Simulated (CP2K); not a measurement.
**Near-edge X-ray absorption of vinyl fluoride by TDDFT**

Where do the core excitations of vinyl fluoride lie (C K and F K edges), and which settings decide that?

Method: linear-response TDDFT with core-valence separation, all-electron GAPW, in CP2K 2026.2.

### 1. The structure

Bond lengths: C1–C2 1.330 Å, C2–F3 1.345 Å, C1–H4 1.084 Å, C1–H5 1.084 Å, C2–H6 1.080 Å. Angles: C1–C2–F3 121.4°, C1–C2–H6 127.1°, F3–C2–H6 111.6°, C2–C1–H4 120.4°, C2–C1–H5 121.1°, H4–C1–H5 118.5°.

### 2. Geometry

The start structure is a rough guess, built from the bonding pattern.

Input file run.inp:

```
&GLOBAL
  PROJECT mol
  RUN_TYPE GEO_OPT
  PRINT_LEVEL LOW
  PREFERRED_DIAG_LIBRARY SCALAPACK
&END GLOBAL
&MOTION
  &GEO_OPT
    OPTIMIZER BFGS
    MAX_ITER 60
    MAX_FORCE 6.0E-4
    MAX_DR 6.0E-3
    RMS_DR 3.0E-3
  &END GEO_OPT
&END MOTION
&FORCE_EVAL
  &DFT
    BASIS_SET_FILE_NAME BASIS_MOLOPT_UZH
    POTENTIAL_FILE_NAME POTENTIAL_UZH
    CHARGE 0
    &MGRID
      CUTOFF 320
      REL_CUTOFF 40
    &END MGRID
    &SCF
      EPS_SCF 1.0E-6
      MAX_SCF 60
    &END SCF
    &XC
      &XC_FUNCTIONAL PBE
      &END XC_FUNCTIONAL
    &END XC
  &END DFT
  &SUBSYS
    &CELL
      ABC 10 10 10
      PERIODIC XYZ
    &END CELL
    &TOPOLOGY
      &CENTER_COORDINATES
      &END CENTER_COORDINATES
    &END TOPOLOGY
    &COORD
      C    -0.703500   -0.074200    0.001800
      C     0.606800    0.155300   -0.015900
      F     1.494200   -0.840700    0.153300
      H    -1.082400   -1.078600    0.154700
      H    -1.414400    0.732100   -0.135100
      H     1.099300    1.106100   -0.158800
    &END COORD
    &KIND C
      BASIS_SET TZV2P-MOLOPT-PBE-GTH-q4
      POTENTIAL GTH-PBE-q4
    &END KIND
    &KIND F
      BASIS_SET TZV2P-MOLOPT-PBE-GTH-q7
      POTENTIAL GTH-PBE-q7
    &END KIND
    &KIND H
      BASIS_SET TZV2P-MOLOPT-PBE-GTH-q1
      POTENTIAL GTH-PBE-q1
    &END KIND
  &END SUBSYS
&END FORCE_EVAL
```

Launch:

```console
$ OMP_NUM_THREADS=2 cp2k.psmp -i run.inp -o run.out
```

Numbers of over 12 decimals in the logs are rounded to 6 here.

Log:

```text
 [... set-up and first SCF ...]
    15 DIIS/Diag.  0.49E-06    0.3     0.00000020       -37.3707129610 -1.06E-12
  *** SCF run converged in    15 steps ***
  Electronic density on regular grids:        -18.0000008113       -0.0000008113
  Core density on regular grids:               17.9999999991       -0.0000000009
  Total charge density on r-space grids:       -0.0000008123
  Total charge density g-space grids:          -0.0000008123
  Overlap energy of the core charge distribution:               2.13984e-06
[...]
Total charge density on r-space grids:       -0.0000037021
  Total charge density g-space grids:          -0.0000037021
  Overlap energy of the core charge distribution:               2.04134e-06
  Self energy of the core charge distribution:                -95.235622
  Core Hamiltonian energy:                                     27.855579
  Hartree energy:                                              39.166614
  Exchange-correlation energy:                                 -9.157923
  Total energy:                                               -37.371349
 ENERGY| Total FORCE_EVAL ( QS ) energy [hartree]            -37.371349
```

Run time: 48 s. Hardware: 2 threads of Arm Neoverse V2, shared host; peak memory 0.59 GiB; 89 s of CPU time.

The optimisation converged. Bond lengths (Å): C1–C2 1.327, C2–F3 1.366, C–H 1.087 to 1.090.

### 3. C K edge, PBEh(45%), aug-cc-pVTZ

One atom of each bonding pattern is excited: C1 (bonded to C and 2 H) and C2 (bonded to C, F and H).

Input file run.inp:

```
&GLOBAL
  PROJECT mol
  RUN_TYPE ENERGY
  PRINT_LEVEL LOW
  PREFERRED_DIAG_LIBRARY SCALAPACK
&END GLOBAL
&FORCE_EVAL
  &DFT
    BASIS_SET_FILE_NAME EMSL_BASIS_SETS
    POTENTIAL_FILE_NAME POTENTIAL
    AUTO_BASIS RI_XAS MEDIUM
    CHARGE 0
    &MGRID
      CUTOFF 300
      REL_CUTOFF 50
      NGRIDS 5
    &END MGRID
    &QS
      METHOD GAPW
    &END QS
    &POISSON
      PERIODIC NONE
      PSOLVER WAVELET
    &END POISSON
    &SCF
      SCF_GUESS ATOMIC
      EPS_SCF 1.0E-07
      MAX_SCF 60
    &END SCF
    &XC
      &XC_FUNCTIONAL
        &HYB_GGA_XC_PBEH
          _BETA 0.45
        &END HYB_GGA_XC_PBEH
      &END XC_FUNCTIONAL
      &HF
        FRACTION 0.45
        &MEMORY
          MAX_MEMORY 3000
        &END MEMORY
      &END HF
    &END XC
    &XAS_TDP
      &DONOR_STATES
        DEFINE_EXCITED BY_INDEX
        ATOM_LIST 1 2
        STATE_TYPES 1s 1s
        N_SEARCH 3
        LOCALIZE
      &END DONOR_STATES
      TAMM_DANCOFF T
      N_EXCITED 30
      GRID C 150 200
      &KERNEL
        RI_REGION 3
        &XC_FUNCTIONAL
          &HYB_GGA_XC_PBEH
            _BETA 0.45
          &END HYB_GGA_XC_PBEH
        &END XC_FUNCTIONAL
        &EXACT_EXCHANGE
          FRACTION 0.45
        &END EXACT_EXCHANGE
      &END KERNEL
    &END XAS_TDP
    &LOCALIZE
    &END LOCALIZE
  &END DFT
  &SUBSYS
    &CELL
      ABC 11 11 11
      PERIODIC NONE
    &END CELL
    &TOPOLOGY
      &CENTER_COORDINATES
      &END CENTER_COORDINATES
    &END TOPOLOGY
    &COORD
      C    -0.706032   -0.073786    0.003731
      C     0.603087    0.143669   -0.014519
      F     1.503816   -0.870450    0.143845
      H    -1.120323   -1.069689    0.147349
      H    -1.382370    0.767288   -0.127943
      H     1.101822    1.102968   -0.152462
    &END COORD
    &KIND C
      BASIS_SET aug-cc-pVTZ
      POTENTIAL ALL
    &END KIND
    &KIND F
      BASIS_SET aug-cc-pVTZ
      POTENTIAL ALL
    &END KIND
    &KIND H
      BASIS_SET aug-cc-pVTZ
      POTENTIAL ALL
    &END KIND
  &END SUBSYS
&END FORCE_EVAL
```

Log:

```text
[banner, memory and clock lines left out]
 [... set-up lines ...]
 [... banner ...]
 TOTAL NUMBERS AND MAXIMUM NUMBERS
  Total number of            - Atomic kinds:                                   3
                             - Atoms:                                          6
                             - Shell sets:                                    66
                             - Shells:                                        69
                             - Primitive Cartesian functions:                 99
                             - Cartesian basis functions:                    240
                             - Spherical basis functions:                    207
  Maximum angular momentum of the orbital basis functions:                     3
 SCF PARAMETERS         Density guess:                                    ATOMIC
                        max_scf:                                              60
                        max_scf_history:                                       0
                        max_diis:                                              4
                        eps_scf:                                        1.00E-07
                        eps_scf_history:                                0.00E+00
                        eps_diis:                                       1.00E-01
                        eps_eigval:                                     1.00E-05
                        level_shift [a.u.]:                             0.000000
                        Mixing method:                           DIRECT_P_MIXING
                        No outer SCF
 Extrapolation method: initial_guess
 Number of electrons:                                                         24
 Number of occupied orbitals:                                                 12
 Number of molecular orbitals:                                                12
 Number of orbital functions:                                                207
 Number of independent orbital functions:                                    207
 SCF WAVEFUNCTION OPTIMIZATION
  Step     Update method      Time    Convergence         Total energy    Change
     1 P_Mix/Diag. 0.40E+00   12.8     0.24900412      -178.1404673503 -1.78E+02
     2 P_Mix/Diag. 0.40E+00    2.0     0.14870213      -177.8828975428  2.58E-01
     3 P_Mix/Diag. 0.40E+00    2.0     0.10083881      -177.7806358623  1.02E-01
     4 P_Mix/Diag. 0.40E+00    2.0     0.06624049      -177.7395502542  4.11E-02
     5 DIIS/Diag.  0.66E-02    2.0     0.04690806      -177.7224928724  1.71E-02
     6 DIIS/Diag.  0.28E-02    2.0     0.00137225      -177.7082338655  1.43E-02
     7 DIIS/Diag.  0.90E-03    2.0     0.00154199      -177.7082458491 -1.20E-05
     8 DIIS/Diag.  0.28E-02    2.0     0.00148894      -177.7082366777  9.17E-06
     9 DIIS/Diag.  0.11E-03    2.0     0.00007164      -177.7082468838 -1.02E-05
    10 DIIS/Diag.  0.56E-04    2.0     0.00001436      -177.7082469099 -2.62E-08
    11 DIIS/Diag.  0.19E-04    2.0     0.00000474      -177.7082469119 -1.95E-09
    12 DIIS/Diag.  0.87E-05    2.0     0.00000173      -177.7082469120 -1.14E-10
    13 DIIS/Diag.  0.16E-05    2.0     0.00000048      -177.7082469121 -4.37E-11
    14 DIIS/Diag.  0.46E-06    2.0     0.00000012      -177.7082469121 -3.15E-12
    15 DIIS/Diag.  0.28E-06    2.0     0.00000004      -177.7082469121 -2.84E-13
  *** SCF run converged in    15 steps ***
  Electronic density on regular grids:        -18.3516610147        5.6483389853
  Core density on regular grids:               24.0000000000       -0.0000000000
  Hard and soft densities (Lebedev):         -126.7838224749     -121.1354833968
  Total Rho_soft + Rho1_hard - Rho1_soft      -24.0000000928
  Total charge density (r-space):              -0.0000000928
  Total Rho_soft + Rho0_soft (g-space):        -0.0000001321
  Overlap energy of the core charge distribution:               8.05458e-06
  Self energy of the core charge distribution:               -167.020305
  Core Hamiltonian energy:                                    -17.976082
  Hartree energy:                                              49.420325
  Exchange-correlation energy:                                 -5.443574
  Hartree-Fock Exchange energy:                                -9.643336
  GAPW| Exc from hard and soft atomic rho1:                    -7.105384
  GAPW| local Eh = 1 center integrals:                        -19.939900
  Total energy:                                              -177.708247
  !===========================================================================!
  !                              XAS TDP                                      !
  !    Starting TDDFPT driven X-rays absorption spectroscopy calculations     !
  !===========================================================================!
  # Create and initialize the XAS_TDP environment
 LOCALIZE| The spread relative to a set of orbitals is computed
 LOCALIZE| Orbitals to be localized: Those with index between          1 and        3
 LOCALIZE| Spread defined by the Berry phase operator
 LOCALIZE| Optimal unitary transformation generated by Jacobi algorithm
  XAS_TDP| Reference calculation: Restricted Closed-Shell Kohn-Sham
  XAS_TDP| Tamm-Dancoff Approximation (TDA): On
  XAS_TDP| Transition Dipole Representation: VELOCITY
  XAS_TDP| EPS_PGF_XAS: 1.0E-05 (= EPS_PGF_ORB)
  XAS_TDP| EPS_FILTER: 1.0E-10
  XAS_TDP| Radial Grid(s) Info: Kind,  na,  nr
                                   C, 150, 200
  XAS_TDP| RI Region's Radius:  3.00 Ang
  XAS_TDP| XC Kernel Functional(s) used for the kernel:
 [... set-up lines ...]
  XAS_TDP| Exact Exchange Kernel: Yes
  EXACT_EXCHANGE| Scale: 0.450
  EXACT_EXCHANGE| Potential : Coulomb
  EXACT_EXCHANGE| EPS_SCREENING: 1.0E-08
  XAS_TDP| Overlap matrix occupation:  1.00
  # Localizing core orbitals for better identification
    Spread Functional     sum_in -w_i ln(|z_in|^2)    sum_in w_i(1-|z_in|^2)
                          sum_in w_i(1-|z_in|^2)/n
    Initial Spread (Berry) :                 0.2396180665        0.2392938977
                                             0.0797646326
    Localization by iterative Jacobi rotation
    Localization  for spin   1 converged in      1 iterations
    Spread Functional     sum_in -w_i ln(|z_in|^2)    sum_in w_i(1-|z_in|^2)
                          sum_in w_i(1-|z_in|^2)/n
    Total Spread (Berry) :                   0.2389982966        0.2386759958
                                             0.0795586653
  # Diagonalize localized MOs wrt the KS matrix in the subspace of each excited
    atom for better donor state identification.
  # Assign the relevant subset of the    3  lowest energy MOs to excited atoms
                    Associated    Associated        Distance to   MO spread (Ang^2)
  Spin  MO index    atom index     atom kind    MO center (Ang)   -w_i ln(|z_ij|^2)
     1         2             2             C          1.801E-04           2.759E-02
     1         3             1             C          8.395E-06           2.762E-02
  # Integrating the xc kernel on the atomic grids ...
      Excited atom, natoms in RI_REGION:
                 1                    6
                 2                    6
  # Computing the RI 3-center Coulomb integrals ...
  # Computing the RI 3-center Exchange integrals for batch    1(/   1) of 2 atoms of kind: C
  # Start of calculations for donor state of type 1s for atom   1 of kind C
    The following localized MO(s) have been associated with the donor state(s)
    based on the overlap with the components of a minimal STO basis:
                                             Spin   MO index     overlap(sum)
                                                1          3          1.00899
    The next best overlap for spin 1 is 0.00000 for MO with index    1
    Mulliken population analysis retricted to the associated MO(s) yields:
                                                  Spin  MO index     charge
                                                     1         3      1.011
    Calculations done:
    First singlet XAS excitation energy (eV):                280.859071
  # Start of calculations for donor state of type 1s for atom   2 of kind C
    The following localized MO(s) have been associated with the donor state(s)
    based on the overlap with the components of a minimal STO basis:
                                             Spin   MO index     overlap(sum)
                                                1          2          1.00949
    The next best overlap for spin 1 is 0.00000 for MO with index    1
    Mulliken population analysis retricted to the associated MO(s) yields:
                                                  Spin  MO index     charge
                                                     1         2      1.011
    Calculations done:
    First singlet XAS excitation energy (eV):                282.724413
  !===========================================================================!
  !     End of TDDFPT driven X-rays absorption spectroscopy calculations      !
  !===========================================================================!
 ENERGY| Total FORCE_EVAL ( QS ) energy [hartree]           -177.708247
```

The job ended after 54 s (2 threads; peak memory 2.3 GiB).

207 basis functions. The leading line of an atom is its first one with 35 % of the strongest within 2.5 eV of its lowest line over the strength cut. The first lines with a strength over 0.0015, states within 0.01 eV together:

```
                     atom  energy (eV)  states  strength, one atom
 C1 (bonded to C and 2 H)       280.86       1              0.0495
                                283.80       1              0.0077
                                284.25       1              0.0169
                                285.03       1              0.0034
                                285.21       1              0.0027
                                285.29       1              0.0063
                                286.21       1              0.0085
C2 (bonded to C, F and H)       282.72       1              0.0629
                                285.55       1              0.0448
                                286.37       1              0.0134
                                287.04       1              0.0017
                                287.70       1              0.0028
                                288.33       1              0.0083
                                288.59       1              0.0039
```

On this uncorrected scale the thresholds (GW2X ionisation energy less its shift, from the run below) lie at C1 285.9 and C2 288.3 eV; lines above them are discretised continuum.

Broadened with Gaussians of full width 0.5 eV, alike atoms added (oscillator strength per eV; rows of zeros left out):

| E (eV) | sum | C1 | C2 |
| --- | --- | --- | --- |
| 280.25 | 0.002 | 0.002 | 0.000 |
| 280.50 | 0.022 | 0.022 | 0.000 |
| 280.75 | 0.081 | 0.081 | 0.000 |
| 281.00 | 0.074 | 0.074 | 0.000 |
| 281.25 | 0.017 | 0.017 | 0.000 |
| 281.50 | 0.001 | 0.001 | 0.000 |
| 282.25 | 0.010 | 0.000 | 0.010 |
| 282.50 | 0.068 | 0.000 | 0.068 |
| 282.75 | 0.117 | 0.000 | 0.117 |
| 283.00 | 0.051 | 0.000 | 0.051 |
| 283.25 | 0.006 | 0.001 | 0.006 |
| 283.50 | 0.006 | 0.006 | 0.000 |
| 283.75 | 0.016 | 0.016 | 0.000 |
| 284.00 | 0.025 | 0.025 | 0.000 |
| 284.25 | 0.033 | 0.033 | 0.000 |
| 284.50 | 0.016 | 0.016 | 0.000 |
| 284.75 | 0.006 | 0.006 | 0.000 |
| 285.00 | 0.017 | 0.014 | 0.003 |
| 285.25 | 0.051 | 0.020 | 0.031 |
| 285.50 | 0.091 | 0.010 | 0.081 |
| 285.75 | 0.058 | 0.004 | 0.055 |
| 286.00 | 0.026 | 0.011 | 0.015 |
| 286.25 | 0.040 | 0.019 | 0.022 |
| 286.50 | 0.039 | 0.017 | 0.021 |
| 286.75 | 0.022 | 0.016 | 0.007 |
| 287.00 | 0.013 | 0.010 | 0.003 |
| 287.25 | 0.011 | 0.008 | 0.003 |
| 287.50 | 0.009 | 0.003 | 0.006 |
| 287.75 | 0.008 | 0.001 | 0.007 |
| 288.00 | 0.007 | 0.000 | 0.007 |
| 288.25 | 0.017 | 0.000 | 0.017 |
| 288.50 | 0.021 | 0.002 | 0.019 |
| 288.75 | 0.020 | 0.006 | 0.013 |
| 289.00 | 0.019 | 0.006 | 0.013 |
| 289.25 | 0.012 | 0.002 | 0.010 |
| 289.50 | 0.007 | 0.002 | 0.005 |
| 289.75 | 0.009 | 0.006 | 0.002 |
| 290.00 | 0.016 | 0.015 | 0.002 |
| 290.25 | 0.019 | 0.016 | 0.003 |
| 290.50 | 0.034 | 0.027 | 0.008 |
| 290.75 | 0.040 | 0.033 | 0.007 |
| 291.00 | 0.016 | 0.013 | 0.003 |
| 291.25 | 0.018 | 0.014 | 0.004 |
| 291.50 | 0.043 | 0.034 | 0.008 |
| 291.75 | 0.045 | 0.035 | 0.010 |
| 292.00 | 0.044 | 0.024 | 0.020 |
| 292.25 | 0.052 | 0.021 | 0.031 |
| 292.50 | 0.037 | 0.011 | 0.025 |
| 292.75 | 0.026 | 0.004 | 0.022 |
| 293.00 | 0.011 | 0.001 | 0.010 |
| 293.25 | 0.003 | 0.001 | 0.003 |

### 4. GW2X correction, C K edge

Changed: GW2X switched on. The orbitals of the earlier run with this functional and basis are copied in, so most of the SCF is skipped.

Changes to run.inp since step 3:

```diff
@@ -25,3 +25,3 @@
     &SCF
-      SCF_GUESS ATOMIC
+      SCF_GUESS RESTART
       EPS_SCF 1.0E-07
@@ -64,2 +64,4 @@
       &END KERNEL
+      &GW2X
+      &END GW2X
     &END XAS_TDP
```

Log:

```text
 [... SCF ...]
 Total energy:                                              -177.708247
 [...]
  # Start of calculations for donor state of type 1s for atom   1 of kind C
    The following localized MO(s) have been associated with the donor state(s)
    based on the overlap with the components of a minimal STO basis:
                                             Spin   MO index     overlap(sum)
                                                1          3          1.00899
    The next best overlap for spin 1 is 0.00000 for MO with index    1
    Mulliken population analysis retricted to the associated MO(s) yields:
                                                  Spin  MO index     charge
                                                     1         3      1.011
    - GW2X correction for donor MO with spin  1 and MO index    3:
                             iteration                convergence (eV)
                                     1                       12.100729
                                     2                        2.060097
                                     3                        0.022154
                                     4                        0.005930
      Final GW2X shift for this donor MO (eV):   4.895273
    Calculations done:
    First singlet XAS excitation energy (eV):                285.754347
    Ionization potentials for XPS (GW2X):                    290.833991
  # Start of calculations for donor state of type 1s for atom   2 of kind C
    The following localized MO(s) have been associated with the donor state(s)
    based on the overlap with the components of a minimal STO basis:
                                             Spin   MO index     overlap(sum)
                                                1          2          1.00949
    The next best overlap for spin 1 is 0.00000 for MO with index    1
    Mulliken population analysis retricted to the associated MO(s) yields:
                                                  Spin  MO index     charge
                                                     1         2      1.011
    - GW2X correction for donor MO with spin  1 and MO index    2:
                             iteration                convergence (eV)
                                     1                       11.858321
                                     2                        2.034945
                                     3                        0.084917
                                     4                        0.000030
      Final GW2X shift for this donor MO (eV):   5.098980
    Calculations done:
    First singlet XAS excitation energy (eV):                287.823390
    Ionization potentials for XPS (GW2X):                    293.360012
  !===========================================================================!
  !     End of TDDFPT driven X-rays absorption spectroscopy calculations      !
  !===========================================================================!
 ENERGY| Total FORCE_EVAL ( QS ) energy [hartree]           -176.945589
```

Elapsed: 28 s, on 2 threads; peak memory 2.5 GiB; 50 s of CPU time.

The closing ENERGY line (-176.946 Ha) differs from the SCF total energy (-177.708 Ha); it is printed after the GW2X step and isn't used here.

Against PBEh(45%) in aug-cc-pVTZ, the leading lines move by +4.89 eV (C1, to 285.75) and +5.10 eV (C2, to 287.82).

```
atom  GW2X shift (eV)  core ionisation energy (eV)  leading line (eV)  term value (eV)
  C1             4.90                       290.83             285.75             5.08
  C2             5.10                       293.36             287.82             5.54
```

(Part 1 of 3 ends here.)

[Banner, clock and machine lines of the logs are left out without a mark of their own.]

[Logs are printed without paths, hosts, clocks, repeated set-up lines and the standing remarks that a program may print on its own settings, such as how far it seeks lower states.]

[Hosts, paths, dates, database ids (printed as entryN), source tags and the programs' standing remarks are cut or masked in the printed files.]
